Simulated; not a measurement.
**What do other settings change for random fluorite-type alloy of CaF2 and CdF2 (96 atoms)?**

The cell holds 96 atoms: 28 Ca, 64 F and 4 Cd. Cell: a = 10.908 Å, b = 10.908 Å, c = 10.908 Å, α = 90.0°, β = 90.0°, γ = 90.0°. It derives from CaF2 (fluorite-type) and CdF2, repeated 2×2×2. Fluorite-type CaF2, 2 x 2 x 2 conventional cells, 4 of 32 Ca sites given to Cd at random (x = 0.125), lattice by Vegard's rule (a = 5.454 Å); every coordinate displaced by a Gaussian of 0.09 Å.

Geometry: as in the input.

Reference run: Kohn-Sham DFT, PBE, PAW (set soft_2), plane waves, cutoff 420 eV, Γ point, fixed occupations.

* r.m.s. force component: 0.7712 eV/Å
* pressure: 5.175 GPa
* gap (highest filled to lowest empty level): 4.526 eV
* SCF cycles: 8
* time: 31 s on 4 threads of Arm Neoverse V1, shared host

Q: Estimate how much each variant changes the results, and its time and memory.
- k-mesh 2×2×2
- cutoff 600 eV
- functional LDA
- accuracy low

Each row is set against the plane-wave reference (Kohn-Sham DFT, PBE, PAW (set soft_2), plane waves; r.m.s. force component 0.771 eV/Å). Energies are set beside the reference only for runs with its functional, potentials and electron count. The program adds a Pulay correction for the finite basis to its stress, so pressure follows the cutoff otherwise than in a code without one. Times are for 4 threads of Arm Neoverse V1, shared host. The reference's time includes grids, which some other runs skip.

| run | Δ force, r.m.s. (meV/Å) | share of r.m.s. force (%) | Δ energy (meV/atom) | Δ pressure (GPa) | Δ gap (eV) | cycles | time | host memory (GiB) |
| --- | --- | --- | --- | --- | --- | --- | --- | --- |
| reference | - | - | - | - | - | 8 | 31 s | 1.9 |
| k-mesh 2×2×2 | 1.56 | 0.202 | -1.11 | -0.0262 | 0.0075 | 8 | 5 min | 5.8 |
| cutoff 600 eV | 0.413 | 0.0536 | -3.54 | -8.0e-4 | 3.0e-4 | 8 | 45 s | 3.0 |
| functional LDA | 91.6 | 11.9 | - | -8.95 | -0.233 | 9 | 30 s | 1.8 |
| accuracy low | 0.001 | 1.0e-4 | 0 | 0 | 0 | 8 | 30 s | 1.9 |

Accuracy low had no effect here: forces stay within 0.002 meV/Å and the energy within 0.002 meV/atom. The change to functional LDA moves the forces by 92 meV/Å r.m.s. (12 %). Among numerical settings that move the forces the force difference runs from 0.41 meV/Å (cutoff 600 eV) to 1.6 meV/Å (k-mesh 2×2×2). 

[Hosts, paths, dates, database ids (printed as entryN), source tags and the programs' standing remarks are cut or masked in the printed files.]
